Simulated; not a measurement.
# WS2/WSe2 (heterobilayer): the gap up the ladder of methods

Aim: the gap of WS2/WSe2 (heterobilayer) at several levels of theory on one structure, with the time that each takes.

Method: density functionals, hybrids and G0W0, plane waves, PAW.

Report form: the programs' logs are mostly left out.

In doubt: masses and optical values from hybrid runs of this build are listed as unsure, which bears on the screening that GW takes from such a start.

## 1. Starting point

The cell holds 6 atoms: 2 W, 2 S and 2 Se. Cell: a = 3.219 Å, b = 3.219 Å, c = 42.200 Å, α = 90.0°, β = 90.0°, γ = 120.0°. Regions: layer 1 (WS2), 3 atoms (1 W and 2 S); layer 2 (WSe2), 3 atoms (1 W and 2 Se). Vacuum lies along c.

Coordinates:

```cif
data_structure
_symmetry_space_group_name_H-M 'P 1'
_symmetry_Int_Tables_number 1
_cell_length_a 3.2190
_cell_length_b 3.2190
_cell_length_c 42.2000
_cell_angle_alpha 90.000
_cell_angle_beta 90.000
_cell_angle_gamma 120.000
_cell_volume 378.69
loop_
_atom_site_label
_atom_site_type_symbol
_atom_site_fract_x
_atom_site_fract_y
_atom_site_fract_z
_atom_site_occupancy
W1 W 0.33333 0.66667 0.42457 1
S2 S 0.66667 0.33333 0.46135 1
S3 S 0.66667 0.33333 0.38772 1
W4 W 0.66667 0.33333 0.57177 1
Se5 Se 0.00000 0.00000 0.61228 1
Se6 Se 0.00000 0.00000 0.53131 1
```

The structure was relaxed with PBE-D3(BJ). In the band run's own cell and settings the largest force is 0.13 eV/Å. The runs that relaxed it are not among those shown. Spin-orbit coupling is left out unless a step names it. The default PAW set here is soft_1. Its files were made with PBE. The Coulomb interaction is cut off across the vacuum.

## 2. PBE on the 9×9×1 mesh

Levels along a band path and on the mesh show where this functional puts the band edges.

This step: DFT, PBE, plane waves, PAW.

Input file input.yaml:

```yaml
crystal:
  lattice:
    - [3.2190022178, 0.0, 0.0]
    - [-1.6095011089, 2.7877376955, 0.0]
    - [0.0, 0.0, 42.2]
  atoms:
    - { symbol: W, position: [0.3333333333, 0.6666666667, 0.4245745955] }
    - { symbol: S, position: [0.6666666667, 0.3333333333, 0.4613509029] }
    - { symbol: S, position: [0.6666666667, 0.3333333333, 0.3877223768] }
    - { symbol: W, position: [0.6666666667, 0.3333333333, 0.5717748791] }
    - { symbol: Se, position: [0.0, 0.0, 0.6122776232] }
    - { symbol: Se, position: [0.0, 0.0, 0.5313146296] }
  periodic: [true, true, false]
kpoints:
  mp_grid: { grid: [9, 9, 1] }
  band_path:
    path:
      - [0, 0, 0]
      - [0.5, 0, 0]
      - [0.3333333333333, 0.3333333333333, 0]
      - [0, 0, 0]
    npoints: 10
hamiltonian:
  xc: pbe
  pseudopotentials: { kind: paw, paw: { folder: "./paw" } }
scf:
  occupations: { method: fermi_dirac, width: 0.02 }
  n_extra_bands: 6
output:
  eigenvalues: true
  forces: true
  stress: true
  write_density: true
  write_potential: true
  elf: true
  volumetric_format: npy
```

Run with:

```bash
$ dft run input.yaml --threads 3 --pin off --max-ram 92160MiB --backend cuda --events-out ev --progress --plain --runs-dir out --devices 1 --max-vram 13GiB
```

Run time: 21 s. Hardware: 1 × NVIDIA H100 80GB HBM3 (shared by 6 runs) with 3 threads of AMD EPYC 7R13 (Zen 3), shared host; peak memory 1.1 GiB.

This step gave:

| Quantity | Value |
| --- | --- |
| filled bands | 36 |
| gap | 1.027 eV |
| valence top at | Γ |
| conduction bottom at | K |
| least direct gap | 1.044 eV |
| cell height | 42.2 Å |
| thickness between outer atoms | 9.476 Å |
| ionisation potential (top face) | 4.974 eV |
| electron affinity (top face) | 3.947 eV |

Over mesh and path the gap is 1.027 eV, from k = Γ to k = (0.333, 0.333, 0.000). The least direct gap found is 1.044 eV, at k = (0.333, 0.333, 0.000). The program's warnings for this run: xc potential rough in thin density.

## 3. PBE+SOC on the 9×9×1 mesh

This run has two-component orbitals with spin-orbit coupling.

This step: DFT, PBE with spin-orbit coupling, plane waves, PAW.

input.yaml: that of step 2 with these lines changed.

```diff
@@ -16,14 +16,13 @@
   band_path:
-    path:
-      - [0, 0, 0]
-      - [0.5, 0, 0]
-      - [0.3333333333333, 0.3333333333333, 0]
-      - [0, 0, 0]
-    npoints: 10
+    path: [[0.0, 0.0, 0.0], [0.5, 0.0, 0.0], [0.3333333333, 0.3333333333, 0.0]]
+    npoints: 1
 hamiltonian:
   xc: pbe
-  pseudopotentials: { kind: paw, paw: { folder: "./paw" } }
+  pseudopotentials: { kind: paw_fr, paw: { folder: "./paw" } }
 scf:
   occupations: { method: fermi_dirac, width: 0.02 }
-  n_extra_bands: 6
+  n_extra_bands: 12
+magnetization:
+  noncollinear: true
+  spin_orbit: true
 output:
@@ -32,5 +31 @@
   stress: true
-  write_density: true
-  write_potential: true
-  elf: true
-  volumetric_format: npy
```

Wall time 24 s (1 × NVIDIA H100 80GB HBM3 (shared by 6 runs) with 3 threads); peak memory 1.2 GiB.

This step gave:

```
gap                             : 0.7989 eV
valence top at                  : K
conduction bottom at            : K
least direct gap                : 0.7989 eV
cell height                     : 42.2 Å
thickness between outer atoms   : 9.476 Å
ionisation potential (top face) : 4.765 eV
electron affinity (top face)    : 3.966 eV
```

Over mesh and listed points the gap is 0.799 eV, direct, at k = (0.333, 0.333, 0.000). PBE+SOC against PBE: 0.799 − 1.027 = −0.228 eV. Mesh, set of files and cutoff are the same, but the valence top lies at another k point, so this need not be the shift of one pair of states. The spin-orbit run sees mesh and listed points alone, so its gap is an upper bound: the coupling can move an edge off these points, the more so as this crystal has no centre of inversion, and the change over the zone, its sign included where it is small, is not known.

## 4. HSE06 on the 9×9×1 mesh

HSE06 mixes in a quarter of exact exchange at short range.

This step: DFT, HSE06, plane waves, PAW.

input.yaml: that of step 3 with these lines changed.

```diff
@@ -19,13 +19,8 @@
 hamiltonian:
-  xc: pbe
-  pseudopotentials: { kind: paw_fr, paw: { folder: "./paw" } }
+  xc: hse06
+  pseudopotentials: { kind: paw, paw: { folder: "./paw" } }
 scf:
-  occupations: { method: fermi_dirac, width: 0.02 }
-  n_extra_bands: 12
-magnetization:
-  noncollinear: true
-  spin_orbit: true
+  occupations: { method: fixed }
+  n_extra_bands: 6
 output:
   eigenvalues: true
-  forces: true
-  stress: true
```

Run time: 52 s. Hardware: 1 × NVIDIA H100 80GB HBM3 (shared by 6 runs) with 3 threads; peak memory 2.1 GiB.

This step gave:

```yaml
gap: 1.451 eV
valence_top_at: K
conduction_bottom_at: K
least_direct_gap: 1.451 eV
ionisation_potential_top_face: 5.382 eV
electron_affinity_top_face: 3.931 eV
exact_exchange_fraction: 0.25
```

Over mesh and listed points the gap is 1.451 eV, direct, at k = (0.333, 0.333, 0.000). HSE06 against PBE: 1.451 − 1.027 = +0.424 eV. Mesh, set of files and cutoff are the same, but the valence top lies at another k point, so this need not be the shift of one pair of states. The program's warnings for this run: metallic iterate.

## 5. G0W0@PBE, 9×9×1 mesh, 734 empty bands, screening to 90 eV

G0W0 replaces the xc potential by a self-energy built once from the orbitals of the start. Levels are corrected in the window of bands that the input names, at points of the mesh.

This step: G0W0 on PBE, plane waves, PAW.

input.yaml: that of step 4 with these lines changed.

```diff
@@ -15,7 +15,4 @@
   mp_grid: { grid: [9, 9, 1] }
-  band_path:
-    path: [[0.0, 0.0, 0.0], [0.5, 0.0, 0.0], [0.3333333333, 0.3333333333, 0.0]]
-    npoints: 1
 hamiltonian:
-  xc: hse06
+  xc: pbe
   pseudopotentials: { kind: paw, paw: { folder: "./paw" } }
@@ -23,4 +20,8 @@
   occupations: { method: fixed }
-  n_extra_bands: 6
-output:
-  eigenvalues: true
+  convergence: { dr2_threshold: 1.0e-10 }
+gw:
+  n_empty_bands: 734
+  ecut_chi: 90.0
+  qp_bands: [v2, c2]
+  qp_kpoints: band_edges
+  screening: { model: contour_deformation }
```

Elapsed: 3.1 min, on 1 × NVIDIA H100 80GB HBM3 (shared by 6 runs) with 3 threads; peak memory 3.7 GiB.

Numbers from this step:

```
bands summed                                    : 770
plane waves in the screening matrix             : 791
G0W0 gap over the corrected points              : 1.669 eV
k of the valence top                            : 0, 0, 0
k of the conduction bottom                      : 0.3333, 0.3333, 0
starting gap on the mesh                        : 1.027 eV
Z at the valence top                            : 0.7450
Z at the conduction bottom                      : 0.7422
least direct G0W0 gap over the corrected points : 1.709 eV
```

Over 9 of 12 irreducible mesh points the G0W0 gap is 1.669 eV, from k = Γ to k = (0.333, 0.333, 0.000). The PBE gap of this run on the mesh is 1.027 eV. The two states that bound the G0W0 gap lie that far apart at the start, so the correction of the gap is 1.669 − 1.027 = +0.642 eV.

## 6. G0W0@HSE06, 9×9×1 mesh, 341 empty bands, screening to 54 eV

This step: G0W0 on HSE06, plane waves, PAW.

input.yaml: that of step 5 with these lines changed.

```diff
@@ -16,3 +16,3 @@
 hamiltonian:
-  xc: pbe
+  xc: hse06
   pseudopotentials: { kind: paw, paw: { folder: "./paw" } }
@@ -20,6 +20,5 @@
   occupations: { method: fixed }
-  convergence: { dr2_threshold: 1.0e-10 }
 gw:
-  n_empty_bands: 734
-  ecut_chi: 90.0
+  n_empty_bands: 341
+  ecut_chi: 54
   qp_bands: [v2, c2]
```

Run time: 2.3 min. Hardware: 1 × NVIDIA H100 80GB HBM3 (shared by 6 runs) with 3 threads; peak memory 3.2 GiB; 3 min of CPU time.

Numbers from this step:

- bands summed: 377
- plane waves in the screening matrix: 297
- G0W0 gap over the corrected points: 1.806 eV
- k of the valence top: 0, 0, 0
- k of the conduction bottom: 0.3333, 0.3333, 0
- starting gap on the mesh: 1.451 eV
- Z at the valence top: 0.7771
- Z at the conduction bottom: 0.7747
- least direct G0W0 gap over the corrected points: 1.854 eV

Over 6 of 12 irreducible mesh points the G0W0 gap is 1.806 eV, from k = Γ to k = (0.333, 0.333, 0.000). The HSE06 gap of this run on the mesh is 1.451 eV. Other states bound it: the two that bound the G0W0 gap lie 1.455 eV apart in HSE06, so state for state the correction is 1.806 − 1.455 = +0.351 eV, while gap against gap it is 1.806 − 1.451 = +0.355 eV. G0W0@HSE06 against G0W0@PBE with 770 bands: 1.806 − 1.669 = +0.137 eV. The runs also differ in empty bands (734 and 341) and screening cutoff (eV) (90.0 and 54), so how much of this comes from the start alone is not known. The program's warnings for this run: metallic iterate.

## 7. The ladder

Each gap is the least one over the points named; times are wall times on shared hosts, not benchmarks. A G0W0 time includes the run's own self-consistent start. Runs with listed points see these and the mesh alone, so an edge that moves elsewhere is missed. Rows marked * are further runs, not shown as steps, whose inputs differ from the G0W0 step on the same start in the columns given; solver thresholds can differ too.

| level | mesh | files, cutoff | bands summed, screening | points | gap (eV) | valence top | conduction bottom | least direct gap (eV) | time |
| --- | --- | --- | --- | --- | --- | --- | --- | --- | --- |
| PBE | 9×9×1 | soft_1 PAW, 420 eV | - | mesh and path | 1.027 | Γ | (0.333, 0.333, 0.000) | 1.044 | 21 s |
| PBE+SOC | 9×9×1 | soft_1 PAW, 420 eV | - | mesh and listed points | 0.799 | (0.333, 0.333, 0.000) | (0.333, 0.333, 0.000) | 0.799 | 24 s |
| HSE06 | 9×9×1 | soft_1 PAW, 420 eV | - | mesh and listed points | 1.451 | (0.333, 0.333, 0.000) | (0.333, 0.333, 0.000) | 1.451 | 52 s |
| G0W0@PBE* | 9×9×1 | soft_1 PAW, 420 eV | 340, 50 eV | 9 of 12 irreducible mesh points | 1.649 | Γ | (0.333, 0.333, 0.000) | 1.725 | 70 s |
| G0W0@PBE | 9×9×1 | soft_1 PAW, 420 eV | 770, 90 eV | 9 of 12 irreducible mesh points | 1.669 | Γ | (0.333, 0.333, 0.000) | 1.709 | 3.1 min |
| G0W0@HSE06 | 9×9×1 | soft_1 PAW, 420 eV | 377, 54 eV | 6 of 12 irreducible mesh points | 1.806 | Γ | (0.333, 0.333, 0.000) | 1.854 | 2.3 min |

## 8. Summary of results

```json
{"PBE, over mesh and path": "1.027 eV", "PBE+SOC, over mesh and listed points": "0.799 eV", "HSE06, over mesh and listed points": "1.451 eV", "G0W0@PBE (770 bands, 9×9×1), over 9 of 12 irreducible mesh points": "1.669 eV", "G0W0@HSE06, over 6 of 12 irreducible mesh points": "1.806 eV", "known limits": "finite bands, screening cutoff and k mesh; no spin-orbit coupling in G0W0"}
```

**Reading.** The rows run from 0.799 eV (PBE+SOC) to 1.806 eV (G0W0@HSE06). They differ in bands and screening cutoff of G0W0 and the points over which the gap was sought as well as in level, so only pairs that share these are like for like. G0W0@PBE (770 bands, 9×9×1) moves the gap of its own start on the mesh by 1.669 − 1.027 = +0.642 eV, between the same two levels. Both edges that PBE shows over mesh and path lie at k points where levels were corrected. Levels at other points were not corrected, so a lower G0W0 gap elsewhere in the zone is not ruled out. G0W0@HSE06 moves the gap of its own start on the mesh by 1.806 − 1.451 = +0.355 eV, with other states at the edges (they lie 1.455 eV apart at the start). Both edges that HSE06 shows over mesh and listed points lie at k points where levels were corrected. G0W0 has the valence top at another k point than that. Levels at other points were not corrected, so a lower G0W0 gap elsewhere in the zone is not ruled out. What spin-orbit coupling does to the G0W0 levels was not computed, so no sum with the G0W0 gap is formed. For G0W0@PBE: from 340 bands and 50 eV to 770 bands and 90 eV the gap moves by 1.669 − 1.649 = +0.020 eV; bands and screening cutoff rise together, so their parts are not told apart. Two runs can't test a law of convergence, so the limit is not known. The other G0W0 rows are shown at one basis each (377 bands), so their distance from the limit is not known here. For G0W0@HSE06: the program's warnings for this run: metallic iterate. The G0W0 runs are scalar-relativistic. No pair of G0W0 runs that differ in the mesh alone is shown (9×9×1 is a supercell whose nearest images lie 29 Å apart), so the error from the mesh is not known here. G0W0 is shown with one set of atomic data (soft_1 PAW), so the error from the files is not known here.

[Paths, hosts, dates, memory and timing lines, banners, echoed tables and standing remarks are left out of the program output.]

[Logs are printed without paths, hosts, clocks, repeated set-up lines and the standing remarks that a program may print on its own settings, such as how far it seeks lower states.]

[Runs of the session that timed out or met a known fault of the program may be left out.]

[Cells called generated may have been cut or substituted from an entry of the Crystallography Open Database or the Materials Project.]

[Hosts, paths, dates, database ids (printed as entryN), source tags and the programs' standing remarks are cut or masked in the printed files.]
